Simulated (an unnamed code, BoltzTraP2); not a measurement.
# Strain and the band edges of LiTe2Rh (invented, alpha-NaFeO2 type)

Wanted: volume and shear deformation potentials of LiTe2Rh (invented, alpha-NaFeO2 type), with elastic constants from the same runs. The cell was relaxed beforehand at this level; its volume lies 7.0 % under that of the starting entry.

Program: the unnamed code. Level of theory: DFT PBE, scalar-relativistic, plane waves, PAW. Results are calculated unless marked as measured.

**1. The starting structure**

It takes space group R-3m (No. 166, trigonal). The conventional cell has a = 4.032 Å, b = 4.032 Å, c = 19.832 Å, α = 90.00°, β = 90.00°, γ = 120.00°. Nearest to Li lie 6 Te at 3.03 Å. Rh has 6 Te at 2.70 Å nearest. Te has 3 Rh at 2.70 Å and 3 Li at 3.03 Å nearest. Farther neighbours and most contacts between anions are not listed.

**2. Tighter thresholds**

The runs that follow take small differences, which need a base closer to rest than an ordinary relaxation gives.

Input file input.yaml:

```yaml
crystal:
  lattice:
    - [2.0157673794, 1.1638038391, 6.6107510982]
    - [-2.0157673794, 1.1638038391, 6.6107510982]
    - [0.0, -2.3276076783, 6.6107510982]
  atoms:
    - { symbol: Li, position: [1.0, 0.0, 0.0] }
    - { symbol: Rh, position: [0.5, 0.5, 0.5] }
    - { symbol: Te, position: [0.2352437444, 0.2352437444, 0.2352437444] }
    - { symbol: Te, position: [0.7647562556, 0.7647562556, 0.7647562556] }
kpoints:
  mp_grid: { grid: [12, 12, 12] }
hamiltonian:
  xc: pbe
scf:
  occupations: { method: gaussian, width: 0.01 }
output:
  forces: true
  stress: true
  eigenvalues: true
  write_density: true
  write_potential: true
  elf: true
  volumetric_format: npy
relax:
  adjacent_minimum: "off"
  f_tol: 0.001
  max_steps: 60
  cell: { stress_tol: 0.01 }
```

Started as:

```console
dft run input.yaml --threads 2 --pin off --max-ram 5120MiB --backend cpu --events-out ev --progress --plain --runs-dir out
```

Numbers of over 12 decimals in the logs are rounded to 6 here.

What it wrote:

```text
[...]
cell:  # Å, volume = 93.0528 Å³
    - [2.015797, 1.163821, 6.610666]
    - [-2.015797, 1.163821, 6.610666]
    - [0.0, -2.327642, 6.610666]
  atoms:
    - { symbol: Li, position: [1.0, 0.0, 0.0] }
    - { symbol: Rh, position: [0.5, 0.5, 0.500000] }
    - { symbol: Te, position: [0.235236, 0.235236, 0.235236] }
    - { symbol: Te, position: [0.764764, 0.764764, 0.764764] }
[key lines of the parts left out:]
SCF converged after 13 iterations
Free energy (F): -20569.560576 eV
Fermi energy:    10.214613 eV
P = ⅓ Tr σ = 0.0002 GPa (0.002 kbar)
```

Run time: 33 s. Hardware: 2 threads of Intel Xeon 6975P-C (Granite Rapids), shared host; peak memory 0.76 GiB.

Little changed from the start: no atom moved by 0.005 Å and no cell edge by 0.1 %.

Numbers from this step:

```yaml
free_energy: -20569.5606 eV
pressure: 1.87e-4 GPa
energy_per_atom: -5142.3901 eV
volume_per_atom: 23.26 Å³
vbm_k: 0, 0.08333, -0.08333
cbm_k: 0, 0.25, -0.25
gap_on_the_ground_state_mesh: 0.05091 eV
direct_gap_on_the_ground_state_mesh: 0.6532 eV
```

**3. Effective masses**

The curvature is taken from levels at small steps around each extremum, in 13 directions and at two step lengths.

Input file input.yaml:

```yaml
crystal:
  lattice:
    - [2.0157971366, 1.1638210194, 6.6106655481]
    - [-2.0157971366, 1.1638210194, 6.6106655481]
    - [0.0, -2.3276420389, 6.6106655481]
  atoms:
    - { symbol: Li, position: [1.0, 0.0, 0.0] }
    - { symbol: Rh, position: [0.5, 0.5, 0.5] }
    - { symbol: Te, position: [0.2352358057, 0.2352358057, 0.2352358057] }
    - { symbol: Te, position: [0.7647641943, 0.7647641943, 0.7647641943] }
kpoints:
  mp_grid: { grid: [12, 12, 12] }
hamiltonian:
  xc: pbe
scf:
  occupations: { method: gaussian, width: 0.01 }
  n_extra_bands: 10
output:
  eigenvalues: true
  eigenstates:
    kpoints:
      - [0.0, 0.252886224, -0.252886224]
      - [0.002566593, 0.250319632, -0.252886224]
      - [0.001481823, 0.254368047, -0.25584987]
      - [0.008416961, 0.261303185, -0.244469264]
      - [0.002862662, 0.252119176, -0.254981839]
      - [0.000767048, 0.250023562, -0.25079061]
      - [0.007766545, 0.257023059, -0.246934534]
      - [-0.004136835, 0.245119679, -0.258837915]
      [... 151 more points cut here ...]
checkpoint:
  read: start.run
  write: ck
  compress: false
  write_wavefunctions: false
  write_every: 100000
```

What it wrote:

```text
Warning: checkpoint.read: basis.xc_grid differs: saved 2, current 1 (points along each axis for each point of the dense box; where the key is left out runs that use forces, runs that use the stress, dielectric runs by a finite field, finite-displacement phonons, runs of phonons.displacement_patterns under a GGA or a meta-GGA, phonons by method: dfpt, dielectric runs by the response, runs on support functions, runs on [...]
[...]
--- Band table (eV; the first three rows and the last of 189) ---
  k-point 0: bands = [... 22 lower, 8.8832, 9.9867, 10.0741, 10.0741, 12.2562, 12.2562, 14.0258, 14.0968, ... 6 higher]
  k-point 1: bands = [... 22 lower, 8.8211, 9.8003, 10.0656, 10.0959, 11.6359, 12.0831, 14.3486, 14.5312, ... 6 higher]
  k-point 2: bands = [... 22 lower, 8.6413, 9.4003, 9.9645, 10.0854, 10.9296, 11.7738, 14.3669, 15.0720, ... 6 higher]
  k-point 188: bands = [... 22 lower, 8.0383, 9.3450, 9.9796, 9.9796, 12.2661, 12.2661, 14.2166, 15.0092, ... 6 higher]
[key lines of the parts left out:]
SCF converged after 6 iterations
Free energy (F): -20569.560590 eV
Fermi energy:    10.214625 eV
```

Run time: 12 s. Hardware: 2 threads; peak memory 0.73 GiB.

This step gave:

* gap: 0.0321 eV
* gap on the ground-state mesh: 0.05092 eV
* least direct gap at the extrema: 0.6923 eV

Principal masses from central differences at 0.008 and 0.03 1/Å; none where several bands meet, where no mass tensor could be fitted or where the gap at the point is too small for a parabola. Band extrema:

| band | point | k1 | k2 | k3 | valleys in the zone | degeneracy | E - E_VBM (eV) | direct gap there (eV) | m1 (m_e) | m2 (m_e) | m3 (m_e) | DOS mass of one valley (m_e) | conductivity mass (m_e) | non-parabolicity (1/eV) |
| --- | --- | --- | --- | --- | --- | --- | --- | --- | --- | --- | --- | --- | --- | --- |
| conduction | Γ-S_0 0.74 | 0 | 0.2529 | -0.2529 | 6 | 1 | 0.0321 | 0.8776 | 0.275 | 0.682 | 0.863 | 0.545 | 0.479 | - |
| conduction | (0.24,0.24,0.51) | 0.2436 | 0.2436 | -0.4877 | 6 | 1 | 0.1863 | 0.6923 | 0.179 | 0.272 | 0.345 | 0.256 | 0.246 | - |
| valence | (0.11,0.12,-0.02) | 0.1074 | 0.115 | -0.0188 | 12 | 1 | 0 | 1.003 | 0.194 | 0.805 | 3.32 | 0.804 | 0.449 | - |

The refined gap is 0.032 eV, 19 meV under the value on the ground-state mesh, which misses an extremum. Spin–orbit coupling is left out, and with these heavy atoms it can move the edges and change the masses.

**4. Strained cell: uniform, +0.5 %**

Uniform scaling of the cell gives the volume potentials and the stiffness against it.

The cell differs from the one that the last finished run ended in (a 7.008 → 7.044 Å, b 7.008 → 7.044 Å, c 7.008 → 7.044 Å).

Input file input.yaml:

```yaml
crystal:
  lattice:
    - [2.0258761223, 1.1696401245, 6.6437188758]
    - [-2.0258761223, 1.1696401245, 6.6437188758]
    - [0.0, -2.3392802491, 6.6437188758]
  atoms:
    - { symbol: Li, position: [1.0, 0.0, 0.0] }
    - { symbol: Rh, position: [0.5, 0.5, 0.5] }
    - { symbol: Te, position: [0.2352358057, 0.2352358057, 0.2352358057] }
    - { symbol: Te, position: [0.7647641943, 0.7647641943, 0.7647641943] }
kpoints:
  mp_grid: { grid: [9, 9, 9] }
hamiltonian:
  xc: pbe
scf:
  occupations: { method: gaussian, width: 0.01 }
  n_extra_bands: 7
output:
  forces: true
  stress: true
  eigenvalues: true
  eigenstates:
    kpoints:
      - [0.0, -0.252886224, 0.252886224]
      - [-0.252886224, 0.0, 0.252886224]
      - [-0.252886224, 0.252886224, 0.0]
      - [-0.243640333, -0.243640333, 0.487727277]
      - [-0.243640333, 0.487727277, -0.243640333]
      - [0.487727277, -0.243640333, -0.243640333]
      - [-0.10736812, -0.114967433, 0.01875835]
      - [-0.10736812, 0.01875835, -0.114967433]
      - [-0.114967433, -0.10736812, 0.01875835]
      - [0.01875835, -0.10736812, -0.114967433]
      - [-0.114967433, 0.01875835, -0.10736812]
      - [0.01875835, -0.114967433, -0.10736812]
  write_potential: true
  volumetric_format: npy
relax:
  adjacent_minimum: "off"
  f_tol: 0.002
  max_steps: 30
```

What it wrote:

```text
[...]
--- Relaxed structure (4 steps of the walk, 3 accepted, 0 SCFs on fresh bases) ---
  F+E_penalty+E_count = -20569.55835023 eV   max|allowed force component| = 7.540e-4 eV/Å
  atoms:
    - { symbol: Li, position: [1.000000, -1.1102230246251565e-16, 0.0] }
    - { symbol: Rh, position: [0.500000, 0.500000, 0.500000] }
    - { symbol: Te, position: [0.234537, 0.234537, 0.234537] }
    - { symbol: Te, position: [0.765463, 0.765463, 0.765463] }
[key lines of the parts left out:]
SCF converged after 7 iterations
Free energy (F): -20569.558350 eV
Fermi energy:    10.024764 eV
P = ⅓ Tr σ = -0.6757 GPa (-6.757 kbar)
```

The job ended after 19 s (2 threads; peak memory 0.58 GiB).

The steps of the relaxation:

| step | energy less that of the first step (eV) | largest force component (eV/Å) |
| --- | --- | --- |
| 1 | 0.0000 | 0.1218 |
| 2 | 0.0062 | 0.2699 |
| 3 | -0.0017 | 0.0007 |
| 4 | -0.0017 | 0.0008 |

Relaxation step 2 was tried and not accepted.

The run keeps the 12 symmetry operations that it works with, so distortions that break them were not tested.

The atoms that moved most (Å):

| atom | dx | dy | dz | length |
| --- | --- | --- | --- | --- |
| Te3 | 0.000 | 0.000 | -0.014 | 0.014 |
| Te4 | 0.000 | 0.000 | 0.014 | 0.014 |

The relaxed structure:

```xyz
4
Lattice="2.0259 1.1696 6.6437 -2.0259 1.1696 6.6437 0.0000 -2.3393 6.6437" Properties=species:S:1:pos:R:3 pbc="T T T"
Li    2.0259    1.1696    6.6437
Rh    0.0000    0.0000    9.9656
Te    0.0000    0.0000    4.6746
Te    0.0000    0.0000   15.2566
```

From the run's Fermi level; bands 1 to 26 are filled. Levels at the listed points:

| k1 | k2 | k3 | band 24 (eV) | band 25 (eV) | band 26 (eV) | band 27 (eV) | band 28 (eV) | band 29 (eV) |
| --- | --- | --- | --- | --- | --- | --- | --- | --- |
| 0 | -0.2529 | 0.2529 | -1.788 | -1.538 | -0.8661 | 0.0246 | 1.579 | 4.002 |
| -0.2529 | 0 | 0.2529 | -1.788 | -1.538 | -0.8661 | 0.0246 | 1.579 | 4.002 |
| -0.2529 | 0.2529 | 0 | -1.788 | -1.538 | -0.8661 | 0.0246 | 1.579 | 4.002 |
| -0.2436 | -0.2436 | 0.4877 | -1.264 | -0.7846 | -0.5359 | 0.1453 | 1.617 | 3.675 |
| -0.2436 | 0.4877 | -0.2436 | -1.264 | -0.7846 | -0.5359 | 0.1453 | 1.617 | 3.675 |
| 0.4877 | -0.2436 | -0.2436 | -1.264 | -0.7846 | -0.5359 | 0.1453 | 1.617 | 3.675 |
| -0.1074 | -0.115 | 0.0188 | -0.7538 | -0.2159 | -0.0353 | 0.9689 | 1.615 | 4.242 |
| -0.1074 | 0.0188 | -0.115 | -0.7538 | -0.2159 | -0.0353 | 0.9689 | 1.615 | 4.242 |
| -0.115 | -0.1074 | 0.0188 | -0.7538 | -0.2159 | -0.0353 | 0.9689 | 1.615 | 4.242 |
| 0.0188 | -0.1074 | -0.115 | -0.7538 | -0.2159 | -0.0353 | 0.9689 | 1.615 | 4.242 |
| -0.115 | 0.0188 | -0.1074 | -0.7538 | -0.2159 | -0.0353 | 0.9689 | 1.615 | 4.242 |
| 0.0188 | -0.115 | -0.1074 | -0.7538 | -0.2159 | -0.0353 | 0.9689 | 1.615 | 4.242 |

The pressure is -0.68 GPa.

First to last step the energy falls by 0.002 eV; the largest move, 0.014 Å, is that of Te3 and 1 other atom alike.

**5. Strained cell: uniform, -0.5 %**

The opposite sign, so that central differences cancel the even orders.

The cell differs from the one that the last finished run ended in (a 7.044 → 6.973 Å, b 7.044 → 6.973 Å, c 7.044 → 6.973 Å).

input.yaml, as its differences from that of step 4:

```diff
@@ -2,5 +2,5 @@
   lattice:
-    - [2.0258761223, 1.1696401245, 6.6437188758]
-    - [-2.0258761223, 1.1696401245, 6.6437188758]
-    - [0.0, -2.3392802491, 6.6437188758]
+    - [2.0057181509, 1.1580019143, 6.5776122204]
+    - [-2.0057181509, 1.1580019143, 6.5776122204]
+    - [0.0, -2.3160038287, 6.5776122203]
   atoms:
```

What it wrote:

```text
[...]
Crystal: 4 atoms, lattice volume = 91.664 Å³
Basis set: ecut = 420 eV, 1779 PW (Γ), FFT grids on a1−a2, a2, −a2+a3, exchange–correlation on 54×96×54 points (8 copies of the dense FFT grid, shifted against one another)
Bands: 33, of which v1, the nominal top of the filled ones, is band 26 counted from 1 (25 counted from 0)
Symmetry: 12 space group operations
[...]
--- Relaxed structure (4 steps of the walk, 3 accepted, 0 SCFs on fresh bases) ---
  F+E_penalty+E_count = -20569.55827587 eV   max|allowed force component| = 3.704e-4 eV/Å
  atoms:
    - { symbol: Li, position: [1.0, -5.551115123125783e-17, 1.1102230246251565e-16] }
    - { symbol: Rh, position: [0.500000, 0.500000, 0.500000] }
    - { symbol: Te, position: [0.235927, 0.235927, 0.235927] }
    - { symbol: Te, position: [0.764073, 0.764073, 0.764073] }
[key lines of the parts left out:]
SCF converged after 6 iterations
Free energy (F): -20569.558276 eV
Fermi energy:    10.444195 eV
P = ⅓ Tr σ = 0.7185 GPa (7.185 kbar)
```

It took 16 s on 2 threads; peak memory 0.57 GiB.

The steps of the relaxation:

| step | energy less that of the first step (eV) | largest force component (eV/Å) |
| --- | --- | --- |
| 1 | 0.0000 | 0.1271 |
| 2 | 0.0053 | 0.2497 |
| 3 | -0.0017 | 0.0004 |
| 4 | -0.0017 | 0.0004 |

Relaxation step 2 was tried and not accepted.

Forces are held to the 12 operations that the run works with; a distortion that breaks them can't arise in this run.

The atoms that moved most (Å):

| atom | dx | dy | dz | length |
| --- | --- | --- | --- | --- |
| Te4 | 0.000 | 0.000 | -0.014 | 0.014 |
| Te3 | 0.000 | 0.000 | 0.014 | 0.014 |

The relaxed structure:

```xyz
4
Lattice="2.0057 1.1580 6.5776 -2.0057 1.1580 6.5776 0.0000 -2.3160 6.5776" Properties=species:S:1:pos:R:3 pbc="T T T"
Li    2.0057    1.1580    6.5776
Rh    0.0000    0.0000    9.8664
Te    0.0000    0.0000    4.6555
Te    0.0000    0.0000   15.0773
```

From the run's Fermi level; bands 1 to 26 are filled. Levels at the listed points:

| k1 | k2 | k3 | band 24 (eV) | band 25 (eV) | band 26 (eV) | band 27 (eV) | band 28 (eV) | band 29 (eV) |
| --- | --- | --- | --- | --- | --- | --- | --- | --- |
| 0 | -0.2529 | 0.2529 | -1.799 | -1.576 | -0.8739 | -0.0095 | 1.637 | 4.073 |
| -0.2529 | 0 | 0.2529 | -1.799 | -1.576 | -0.8739 | -0.0095 | 1.637 | 4.073 |
| -0.2529 | 0.2529 | 0 | -1.799 | -1.576 | -0.8739 | -0.0095 | 1.637 | 4.073 |
| -0.2436 | -0.2436 | 0.4877 | -1.338 | -0.7599 | -0.5244 | 0.1791 | 1.634 | 3.729 |
| -0.2436 | 0.4877 | -0.2436 | -1.338 | -0.7599 | -0.5244 | 0.1791 | 1.634 | 3.729 |
| 0.4877 | -0.2436 | -0.2436 | -1.338 | -0.7599 | -0.5244 | 0.1791 | 1.634 | 3.729 |
| -0.1074 | -0.115 | 0.0188 | -0.7333 | -0.1619 | -0.015 | 0.9892 | 1.625 | 4.28 |
| -0.1074 | 0.0188 | -0.115 | -0.7333 | -0.1619 | -0.015 | 0.9892 | 1.625 | 4.28 |
| -0.115 | -0.1074 | 0.0188 | -0.7333 | -0.1619 | -0.015 | 0.9892 | 1.625 | 4.28 |
| 0.0188 | -0.1074 | -0.115 | -0.7333 | -0.1619 | -0.015 | 0.9892 | 1.625 | 4.28 |
| -0.115 | 0.0188 | -0.1074 | -0.7333 | -0.1619 | -0.015 | 0.9892 | 1.625 | 4.28 |
| 0.0188 | -0.115 | -0.1074 | -0.7333 | -0.1619 | -0.015 | 0.9892 | 1.625 | 4.28 |

The pressure is 0.72 GPa.

**6. Strained cell: along x, +0.5 %**

A stretch along x gives the potentials and stresses for that axis.

The cell differs from the one that the last finished run ended in (a 6.973 → 7.011 Å, b 6.973 → 7.011 Å, c 6.973 → 7.008 Å).

input.yaml, as its differences from that of step 5:

```diff
@@ -2,5 +2,5 @@
   lattice:
-    - [2.0057181509, 1.1580019143, 6.5776122204]
-    - [-2.0057181509, 1.1580019143, 6.5776122204]
-    - [0.0, -2.3160038287, 6.5776122203]
+    - [2.0258761223, 1.1638210194, 6.6106655481]
+    - [-2.0258761223, 1.1638210194, 6.6106655481]
+    - [0.0, -2.3276420389, 6.6106655481]
   atoms:
```

What it wrote:

```text
[...]
Crystal: 4 atoms, lattice volume = 93.518 Å³
Basis set: ecut = 420 eV, 1845 PW (Γ), FFT grids on a1−a2, a2, −a2+a3, exchange–correlation on 60×96×54 points (8 copies of the dense FFT grid, shifted against one another)
Bands: 33, of which v1, the nominal top of the filled ones, is band 26 counted from 1 (25 counted from 0)
Symmetry: 4 space group operations
[...]
--- Relaxed structure (4 steps of the walk, 3 accepted, 0 SCFs on fresh bases) ---
  F+E_penalty+E_count = -20569.56063126 eV   max|allowed force component| = 9.239e-6 eV/Å
  atoms:
    - { symbol: Li, position: [1.0, 0.0, -5.551115123125783e-17] }
    - { symbol: Rh, position: [0.500000, 0.500000, 0.500000] }
    - { symbol: Te, position: [0.234535, 0.234535, 0.235973] }
    - { symbol: Te, position: [0.765465, 0.765465, 0.764027] }
[key lines of the parts left out:]
SCF converged after 6 iterations
Free energy (F): -20569.560631 eV
Fermi energy:    10.167698 eV
P = ⅓ Tr σ = -0.2698 GPa (-2.698 kbar)
```

Elapsed: 38 s, on 2 threads; peak memory 0.77 GiB.

The steps of the relaxation:

| step | energy less that of the first step (eV) | largest force component (eV/Å) |
| --- | --- | --- |
| 1 | 0.0000 | 0.0389 |
| 2 | 0.0006 | 0.0853 |
| 3 | -0.0002 | 0.0023 |
| 4 | -0.0002 | 0.0000 |

Relaxation step 2 was tried and not accepted.

The run keeps the 4 symmetry operations that it works with, so distortions that break them were not tested.

Final coordinates:

```xyz
4
Lattice="2.0259 1.1638 6.6107 -2.0259 1.1638 6.6107 0.0000 -2.3276 6.6107" Properties=species:S:1:pos:R:3 pbc="T T T"
Li    2.0259    1.1638    6.6107
Rh    0.0000    0.0000    9.9160
Te    0.0000   -0.0033    4.6608
Te    0.0000    0.0033   15.1712
```

From the run's Fermi level; bands 1 to 26 are filled. Levels at the listed points:

| k1 | k2 | k3 | band 24 (eV) | band 25 (eV) | band 26 (eV) | band 27 (eV) | band 28 (eV) | band 29 (eV) |
| --- | --- | --- | --- | --- | --- | --- | --- | --- |
| 0 | -0.2529 | 0.2529 | -1.794 | -1.555 | -0.8755 | 0.0058 | 1.595 | 4.031 |
| -0.2529 | 0 | 0.2529 | -1.794 | -1.555 | -0.8755 | 0.0058 | 1.595 | 4.031 |
| -0.2529 | 0.2529 | 0 | -1.812 | -1.555 | -0.876 | 0.0128 | 1.583 | 4.029 |
| -0.2436 | -0.2436 | 0.4877 | -1.29 | -0.8019 | -0.5184 | 0.1524 | 1.603 | 3.677 |
| -0.2436 | 0.4877 | -0.2436 | -1.288 | -0.7821 | -0.5441 | 0.1482 | 1.617 | 3.689 |
| 0.4877 | -0.2436 | -0.2436 | -1.288 | -0.7821 | -0.5441 | 0.1482 | 1.617 | 3.689 |
| -0.1074 | -0.115 | 0.0188 | -0.7399 | -0.2266 | -0.0298 | 0.9682 | 1.599 | 4.228 |
| -0.1074 | 0.0188 | -0.115 | -0.7629 | -0.2048 | -0.0227 | 0.9623 | 1.61 | 4.244 |
| -0.115 | -0.1074 | 0.0188 | -0.7399 | -0.2266 | -0.0298 | 0.9682 | 1.599 | 4.228 |
| 0.0188 | -0.1074 | -0.115 | -0.7629 | -0.2048 | -0.0227 | 0.9623 | 1.61 | 4.244 |
| -0.115 | 0.0188 | -0.1074 | -0.7634 | -0.2043 | -0.0232 | 0.9633 | 1.609 | 4.247 |
| 0.0188 | -0.115 | -0.1074 | -0.7634 | -0.2043 | -0.0232 | 0.9633 | 1.609 | 4.247 |

First to last step the energy falls by 0.000 eV; the largest move, 0.006 Å, is that of Te3 and 1 other atom alike.

(Part 1 of 2 ends here.)

[Launcher and loader lines and one remark on files are left out of these logs.]

[Logs are printed without paths, hosts, clocks, repeated set-up lines and the standing remarks that a program may print on its own settings, such as how far it seeks lower states.]

[Hosts, paths, dates, database ids (printed as entryN), source tags and the programs' standing remarks are cut or masked in the printed files.]
